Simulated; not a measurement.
# V2CO2 monolayer: phonon inputs changed, part 2 of 2

Which inputs matter for the phonons of V2CO2 monolayer, and which break the run?

DFT PBEsol, scalar-relativistic, plane waves, PAW; PAW set soft_1.

So far, highest frequency on the path or at a solved wavevector (cm⁻¹): step 3 (phonons on a q mesh) 765.

**5. Test: Fermi-Dirac smearing 0.025 eV**

The change under test: Fermi-Dirac smearing 0.025 eV. Smearing changes how the states near the Fermi level or the gap screen a displacement. Against the base run the input also has a 2×2×1 q mesh and a 18×18×1 k mesh.

This step: DFT PBEsol, scalar-relativistic, plane waves, PAW; PAW set soft_1.

input.yaml

```yaml
crystal:
  lattice:
    - [2.8646122498, 0.0, 0.0]
    - [-1.4323061249, 2.4808269803, 0.0]
    - [0.0, 0.0, 32.6]
  atoms:
    - { symbol: C, position: [0.0, 0.0, 0.3067484663] }
    - { symbol: V, position: [0.3333333333, 0.6666666667, 0.3428885828] }
    - { symbol: V, position: [0.6666666667, 0.3333333333, 0.2706083498] }
    - { symbol: O, position: [0.6666666667, 0.3333333333, 0.3739314977] }
    - { symbol: O, position: [0.3333333333, 0.6666666667, 0.2395654348] }
  periodic: [true, true, false]
kpoints:
  mp_grid: { grid: [18, 18, 1] }
hamiltonian:
  xc: pbesol
  pseudopotentials: { kind: paw, paw: { folder: soft_1 }, xc_functional: pbe }
scf:
  occupations: { method: fermi_dirac, width: 0.025 }
output:
  eigenvalues: true
phonons:
  method: dfpt
  qmesh: [2, 2, 1]
  temperatures: { t_max: 1000, t_step: 50 }
  qpath:
    path:
      - [0.0, 0.0, 0.0]
      - [0.5, 0.0, 0.0]
      - [0.33333333, 0.33333333, 0.0]
      - [0.0, 0.0, 0.0]
    npoints: 10
```

The run is started by

```bash
dft run input.yaml --threads 4 --pin off --max-ram 16384MiB --backend cpu --events-out ev --progress --plain --runs-dir out
```

Numbers of over 12 decimals in the logs are rounded to 6 here.

What it wrote:

```text
Warning: crystal.symmetry: narrowed to the stabiliser of the run's FFT grids — unitary ops 12 → 6. A phonons.method: dfpt run fills in the rows of the dynamical matrix that it does not solve by its symmetry operations, which is exact only for operations that map its FFT grids onto themselves: filled in by any other, the frequencies could depend on the order in which like atoms are typed, or, by more than the grids' own error, on where the crystal sits among the grids' points. Excluded: 6 operations. The run can therefore solve more perturbations, solve them on more k-points, or both, and cost more. [rest of the remark cut]
Engine: dft, aarch64-unknown-linux-gnu
Pseudopotentials: kind: paw
Pseudopotential: C, paw, valence charge 4, recommended cutoff 420 eV (normal), soft_1/C.paw
Pseudopotential: V, paw, valence charge 13, recommended cutoff 420 eV (normal), soft_1/V.paw
Pseudopotential: O, paw, valence charge 6, recommended cutoff 420 eV (normal), soft_1/O.paw
Functional definition: PBEsol
  exchange = pbesol_x
  correlation = pbesol_c
Crystal: 5 atoms, lattice volume = 231.675 Å³
Basis set: ecut = 420 eV, 4513 PW (Γ), exchange–correlation on 40×40×450 points (8 copies of the dense FFT grid, shifted against one another)
Bands: 26, of which v1, the nominal top of the filled ones, is band 21 counted from 1 (20 counted from 0)
Symmetry: 12 space group operations
k-points: 37 of 324 (irreducible under 6 space group operations, time reversal used)
Non-local potential: C, projectors of the file, l = 0: 2, l = 1: 2, l = 2: 1
Non-local potential: V, projectors of the file, l = 0: 3, l = 1: 2, l = 2: 3, l = 3: 1
Non-local potential: O, projectors of the file, l = 0: 2, l = 1: 2, l = 2: 1
PAW form: soft (Blöchl's): semilocal exchange-correlation on the pseudo side does not see the compensation charge
PAW frozen core: C, regenerated for the run's functional, and the local potential with it (the file was generated under x = pbe(κ = 0.804, μ = 0.219515), c = pbe(β = 0.066725))
PAW frozen core: V, regenerated for the run's functional, and the local potential with it (the file was generated under x = pbe(κ = 0.804, μ = 0.219515), c = pbe(β = 0.066725))
PAW frozen core: O, regenerated for the run's functional, and the local potential with it (the file was generated under x = pbe(κ = 0.804, μ = 0.219515), c = pbe(β = 0.066725))
PAW one-centre angular grid: C, 110 points (default); XC on 64 Gauss nodes
PAW one-centre angular grid: V, 590 points (default); XC on 64 Gauss nodes
PAW one-centre angular grid: O, 110 points (default); XC on 64 Gauss nodes
Initial density: superposition of atomic densities (neutral atoms: chi_scale 0, normalization atom)
Initial wavefunctions: pseudopotential atomic-orbital guess
Functional: x = pbesol(κ = 0.804, μ = 0.123457), c = pbesol(β = 0.046)
[...]
SCF iter   2: F=—  HF=-7173.660967 eV  |F-HF|=—  |Δ(HF+E_count)|=    2.61e1  Δρ=3.62e-1  dr2=3.34e2  ethr=3.10e-3  ⟨swp⟩=8.1  Hψ=4044  notcnv=0  defer=22  recentre
SCF iter   3: F=—  HF=-7142.926105 eV  |F-HF|=—  |Δ(HF+E_count)|=    3.07e1  Δρ=5.34e-2  dr2=7.68e0  ethr=3.10e-3  ⟨swp⟩=6.0  Hψ=3844  notcnv=0  defer=19
SCF iter   4: F=—  HF=-7141.801709 eV  |F-HF|=—  |Δ(HF+E_count)|=    1.12e0  Δρ=2.26e-2  dr2=1.72e0  ethr=3.10e-3  ⟨swp⟩=5.5  Hψ=2541  notcnv=0  defer=20
SCF iter   5: F=—  HF=-7141.528377 eV  |F-HF|=—  |Δ(HF+E_count)|=   2.73e-1  Δρ=7.02e-3  dr2=1.24e-1  ethr=3.10e-3  ⟨swp⟩=3.5  Hψ=1800  notcnv=0
SCF iter   6: F=—  HF=-7141.522595 eV  |F-HF|=—  |Δ(HF+E_count)|=   5.78e-3  Δρ=2.98e-3  dr2=1.68e-2  ethr=2.94e-4  ⟨swp⟩=4.0  Hψ=2559  notcnv=0
SCF iter   7: F=—  HF=-7141.520238 eV  |F-HF|=—  |Δ(HF+E_count)|=   2.36e-3  Δρ=1.81e-3  dr2=8.65e-3  ethr=3.99e-5  ⟨swp⟩=3.8  Hψ=2058  notcnv=0
SCF iter   8: F=—  HF=-7141.518983 eV  |F-HF|=—  |Δ(HF+E_count)|=   1.25e-3  Δρ=3.07e-4  dr2=2.67e-4  ethr=2.06e-5  ⟨swp⟩=3.7  Hψ=2324  notcnv=0
SCF iter   9: F=—  HF=-7141.518930 eV  |F-HF|=—  |Δ(HF+E_count)|=   5.37e-5  Δρ=1.32e-4  dr2=4.86e-5  ethr=6.36e-7  ⟨swp⟩=3.6  Hψ=1860  notcnv=0
SCF iter  10: F=—  HF=-7141.518926 eV  |F-HF|=—  |Δ(HF+E_count)|=   3.65e-6  Δρ=1.18e-5  dr2=1.53e-7  ethr=1.16e-7  ⟨swp⟩=3.5  Hψ=1908  notcnv=0
SCF iter  11: F=—  HF=-7141.518924 eV  |F-HF|=—  |Δ(HF+E_count)|=   2.00e-6  Δρ=6.92e-6  dr2=1.30e-7  ethr=3.64e-10  ⟨swp⟩=4.1  Hψ=2541  notcnv=0
SCF iter  12: F=—  HF=-7141.518924 eV  |F-HF|=—  |Δ(HF+E_count)|=   1.34e-8  Δρ=3.73e-6  dr2=2.79e-8  ethr=3.10e-10  ⟨swp⟩=3.5  Hψ=2059  notcnv=0
SCF iter  13: F=—  HF=-7141.518924 eV  |F-HF|=—  |Δ(HF+E_count)|=   4.49e-9  Δρ=8.73e-7  dr2=1.50e-9  ethr=6.65e-11  ⟨swp⟩=3.7  Hψ=2104  notcnv=0
SCF iter  14: F=—  HF=-7141.518924 eV  |F-HF|=—  |Δ(HF+E_count)|=  1.46e-11  Δρ=1.78e-7  dr2=8.50e-11  ethr=3.56e-12  ⟨swp⟩=2.8  Hψ=1952  notcnv=0
SCF iter  15: F=-7141.518924 eV  HF=-7141.518924 eV  |F-HF|=5.64e-11  |Δ(HF+E_count)|=  5.28e-11  Δρ=2.73e-8  dr2=6.50e-13  ethr=1.00e-12  ⟨swp⟩=11.3  Hψ=8302  notcnv=0
SCF 1 converged in 15 iterations: F = -7141.518924 eV  dr2 = 6.50e-13
[...]
phonons: the bands overlap, so this run is a metal and interpolates without the dipole-dipole term. If the crystal is really an insulator or semiconductor, its LO-TO splitting is missing
NSCF: frozen V_eff on 37 k-points
WARN: eigensolver did not converge (k=1): 1 band(s) unlocked after 2 eigensolves, warm-restarted (20 sweeps on the last) at ethr=1.21e-12 eV (storage-precision floor; scheduled 1.00e-12 eV) (lowest unlocked band 25, counted from 0; max residual 7.22e-6 eV among the unlocked bands, 7.22e-6 eV over every band; other slots of this pass that fall short are told together in one closing line; warning suppressed until the next SCF loop or pass starts)
WARN: eigensolver did not converge in 2 slots of this pass, the one above among them; of largest residual over every band (k=1): 1 band(s) unlocked (lowest unlocked band 25, counted from 0; max residual 7.22e-6 eV among the unlocked bands, 7.22e-6 eV over every band); of lowest unlocked band (k=1): band 25
NSCF: frozen V_eff on 91 k-points
DFPT response loops at q = (0, 0, 0) (fractional): preconditioner auto → none (partly filled bands, converged f_vac=0.780); β = 0.50; Broyden in place of MSR1
NSCF: frozen V_eff on 182 k-points
DFPT response loops at q = (0, -0.5, 0) (fractional): mixed as the last ones told, above
```

The job ended after 4.5 min (4 threads of Arm Neoverse V1, shared host; peak memory 1.7 GiB).

The run was cut off at the time limit after its SCF cycle had converged; no result of it is taken.

The program's message: “Warning: r”

**6. Test: a typed displacement of 0.03 Å**

The change under test: a typed displacement of 0.03 Å. A short step drowns in force noise and a long one picks up anharmonic terms. Against the base run the input also has finite displacements, to which this key belongs, in place of linear response, in the unit cell and a 18×18×1 k mesh.

input.yaml, the sections that differ from step 5:

```yaml
scf:
  occupations: { method: methfessel_paxton, width: 0.2 }
phonons:
  method: fd
  supercell: [1, 1, 1]
  amplitude: 0.03
# crystal, kpoints, hamiltonian, output: as in step 5
```

What it wrote:

```text
[...]
Crystal: 5 atoms, lattice volume = 231.675 Å³
Basis set: ecut = 420 eV, 4513 PW (Γ), exchange–correlation on 40×40×450 points (8 copies of the dense FFT grid, shifted against one another)
Bands: 26, of which v1, the nominal top of the filled ones, is band 21 counted from 1 (20 counted from 0)
Symmetry: 12 space group operations
k-points: 37 of 324
[...]
SCF iter   1: F=—  HF=-7147.582526 eV  |F-HF|=—  |Δ(HF+E_count)|=         —  Δρ=1.04e-1  dr2=2.83e1  ethr=3.10e-3  ⟨swp⟩=8.8  Hψ=6676  notcnv=0
[...]
SCF iter  11: F=-7141.516524 eV  HF=-7141.516524 eV  |F-HF|=1.13e-8  |Δ(HF+E_count)|=   1.31e-7  S|Δr|=    0.00e0  Δρ=6.63e-7  dr2=7.60e-10  ethr=2.38e-12  ⟨swp⟩=15.6  Hψ=7856  notcnv=0
SCF 1 converged in 11 iterations: F = -7141.516524 eV  dr2 = 7.60e-10
[...]
Symmetry: 2 space group operations
k-points: 91 of 324 (time reversal used)
[...]
iter 1 solved again at ethr=1.41e-5 eV; its pass at ethr=3.10e-3 eV (dr2=5.92e-3 eV) is discarded
[...]
SCF iter   8: F=-7141.508707 eV  HF=-7141.508707 eV  |F-HF|=1.46e-11  |Δ(HF+E_count)|=  7.00e-10  S|Δr|=    0.00e0  Δρ=1.64e-7  dr2=4.13e-11  ethr=1.00e-12  ⟨swp⟩=8.5  Hψ=13607  notcnv=0
SCF 2 converged in 8 iterations: F = -7141.508707 eV  dr2 = 4.13e-11
Symmetry: 6 space group operations
k-points: 37 of 324 (time reversal used)
[...]
SCF iter  13: F=-7141.505979 eV  HF=-7141.505979 eV  |F-HF|=2.91e-11  |Δ(HF+E_count)|=  1.67e-10  S|Δr|=    0.00e0  Δρ=6.53e-8  dr2=1.38e-11  ethr=1.00e-12  ⟨swp⟩=6.1  Hψ=3920  notcnv=0
SCF 3 converged in 13 iterations: F = -7141.505979 eV  dr2 = 1.38e-11
[...]
SCF iter   7: F=-7141.505979 eV  HF=-7141.505979 eV  |F-HF|=1.36e-11  |Δ(HF+E_count)|=   1.88e-9  S|Δr|=    0.00e0  Δρ=1.73e-7  dr2=7.06e-11  ethr=1.00e-12  ⟨swp⟩=6.5  Hψ=6333  notcnv=0
SCF 4 converged in 7 iterations: F = -7141.505979 eV  dr2 = 7.06e-11
[...]
SCF iter  10: F=-7141.511864 eV  HF=-7141.511864 eV  |F-HF|=1.64e-11  |Δ(HF+E_count)|=  1.54e-10  S|Δr|=    0.00e0  Δρ=7.82e-8  dr2=1.27e-11  ethr=1.00e-12  ⟨swp⟩=7.4  Hψ=11774  notcnv=0
SCF 5 converged in 10 iterations: F = -7141.511864 eV  dr2 = 1.27e-11
[...]
SCF iter   9: F=-7141.512225 eV  HF=-7141.512225 eV  |F-HF|=3.00e-11  |Δ(HF+E_count)|=  2.82e-10  S|Δr|=    0.00e0  Δρ=8.42e-8  dr2=1.33e-11  ethr=1.00e-12  ⟨swp⟩=6.6  Hψ=10892  notcnv=0
SCF 6 converged in 9 iterations: F = -7141.512225 eV  dr2 = 1.33e-11
[...]
SCF iter  10: F=-7141.510834 eV  HF=-7141.510834 eV  |F-HF|=1.75e-10  |Δ(HF+E_count)|=   1.44e-9  S|Δr|=    0.00e0  Δρ=5.37e-8  dr2=6.73e-12  ethr=1.00e-12  ⟨swp⟩=6.0  Hψ=9765  notcnv=0
SCF 7 converged in 10 iterations: F = -7141.510834 eV  dr2 = 6.73e-12
[...]
SCF iter   8: F=-7141.510504 eV  HF=-7141.510504 eV  |F-HF|=4.27e-11  |Δ(HF+E_count)|=   5.74e-9  S|Δr|=    0.00e0  Δρ=9.04e-8  dr2=3.74e-11  ethr=1.00e-12  ⟨swp⟩=7.8  Hψ=12630  notcnv=0
SCF 8 converged in 8 iterations: F = -7141.510504 eV  dr2 = 3.74e-11
SCF converged after 11 iterations
[...]
Free energy (F): -7141.516524 eV
[...]
Internal energy: -7141.519351 eV  (E = F + TS)
E sigma→0 (E₀):  -7141.517231 eV
Entropy (-TS):   0.002827 eV (0.565 meV/atom)
Fermi energy:    -6.589492 eV
[...]
--- Forces (eV/Å), atoms counted from 1 ---
  atom   1  C      0.00000000     0.00000000     0.00000000
  atom   2  V      0.00000000     0.00000000     0.00005732
  atom   3  V      0.00000000    -0.00000000    -0.00005732
  atom   4  O      0.00000000     0.00000000    -0.00003516
  atom   5  O      0.00000000     0.00000000     0.00003516
  max |Σ_I F_I| component: 1.36e-20 eV/Å
--- Band table (eV; the first three rows and the last of 37) ---
  k-point 0: bands = [... 17 lower, -8.1718, -7.4425, -7.4425, -7.3458, -7.3458, -6.2460, -6.2225, -6.2225, ... 1 higher]
  k-point 1: bands = [... 17 lower, -8.1045, -8.0269, -7.9146, -7.0408, -6.9043, -6.2822, -6.1869, -6.0530, ... 1 higher]
  k-point 2: bands = [... 17 lower, -8.8281, -8.3950, -8.0086, -7.0475, -6.5957, -6.1251, -5.9889, -5.8084, ... 1 higher]
  k-point 36: bands = [... 17 lower, -10.8517, -10.1723, -10.1723, -6.3385, -6.0845, -6.0845, -4.9336, -4.9336, ... 1 higher]
--- Phonons: 7 displaced members + reference (amplitude 0.03 Å, Σ member SCF iterations 65) ---
  symmetry images taken by strict's conditions (phonons.symmetry_images: auto; settled by no image being taken that strict refuses)
  ASR residual: 3.722e-2 → 0.000e0 eV/Å²; symmetrization residual: 1.876e-2 eV/Å²
  largest component of a force at the reference: 5.7e-5 eV/Å
  ASR residual per site (eV/Å²): 3.72e-2 1.23e-2 1.23e-2 9.58e-3 9.58e-3
[...]
zero-point energy: 0.353753 eV/cell   skipped modes (ω ≤ 0): 3   left out of the sums: 3.20e-4 of the cell's modes: C_V's classical limit lies that fraction below 3 k_B per atom; for a crystal, a wire or a layer, F and S can be off by more, and a phonons.interpolated_qmesh denser along its periods is the remedy for the sampling
```

Wall time 1.7 min (4 threads); peak memory 0.84 GiB.

Numbers from this step:

| Quantity | Value |
| --- | --- |
| sum-rule residual before enforcement | 0.03722 eV/Å² |
| highest optical mode at the zone centre (no LO-TO term) | 760.8 cm⁻¹ |
| lowest optical zone-centre mode | 107.4 cm⁻¹ |

Patterns of degenerate modes are one choice out of their space. The modes at Γ (shares of kinetic energy by element, %):

| mode | frequency (cm⁻¹) | symmetry | C % | V % | O % |
| --- | --- | --- | --- | --- | --- |
| 1 | 0.0 | acoustic | 8 | 70 | 22 |
| 2 | 0.0 | acoustic | 8 | 70 | 22 |
| 3 | 0.0 | acoustic | 8 | 70 | 22 |
| 4 | 107.4 | Eg | 0 | 100 | 0 |
| 5 | 107.4 | Eg | 0 | 100 | 0 |
| 6 | 300.0 | A1g | 0 | 75 | 25 |
| 7 | 325.4 | Eg | 0 | 0 | 100 |
| 8 | 325.4 | Eg | 0 | 0 | 100 |
| 9 | 368.8 | Eu | 0 | 25 | 75 |
| 10 | 368.8 | Eu | 0 | 25 | 75 |
| 11 | 597.2 | A1g | 0 | 25 | 75 |
| 12 | 600.3 | A2u | 0 | 24 | 76 |
| 13 | 655.3 | Eu | 92 | 5 | 3 |
| 14 | 655.3 | Eu | 92 | 5 | 3 |
| 15 | 760.8 | A2u | 92 | 7 | 2 |

With finite displacements and a typed displacement of 0.03 Å in place of linear response, the modes at Γ move by up to 1.9 cm⁻¹.

**7. Outcome**

```
highest optical mode at the zone centre (no LO-TO term), base                           : 760 cm⁻¹
lowest optical zone-centre mode, base                                                   : 105 cm⁻¹
highest optical mode at the zone centre (no LO-TO term), a typed displacement of 0.03 Å : 761 cm⁻¹
lowest optical zone-centre mode, a typed displacement of 0.03 Å                         : 107 cm⁻¹
```

What this shows: With a path without a q mesh the run was refused at the start: a path without a q mesh. With Fermi-Dirac smearing 0.025 eV the run was stopped at its time limit after 268 s, which says nothing on the setting. With finite displacements and a typed displacement of 0.03 Å in place of linear response, the modes at Γ move by up to 1.9 cm⁻¹. With no gap, or one that is small against the smearing, the frequencies hang on the k mesh and the smearing, most of all near Kohn anomalies. The phonon runs are without spin polarisation, although V often carries a moment. In a sheet or slab the interpolated bending branch near Γ is rough, since the rotational sum rule isn't imposed. The PAW files were made for PBE and serve the other functionals too. The starting cell was built on a prototype and not taken from a measurement. These are harmonic frequencies at zero temperature: anharmonic shifts, linewidths and thermal expansion are left out.

[Logs are printed without paths, hosts, clocks, repeated set-up lines and the standing remarks that a program may print on its own settings, such as how far it seeks lower states.]

[Hosts, paths, dates, database ids (printed as entryN), source tags and the programs' standing remarks are cut or masked in the printed files.]
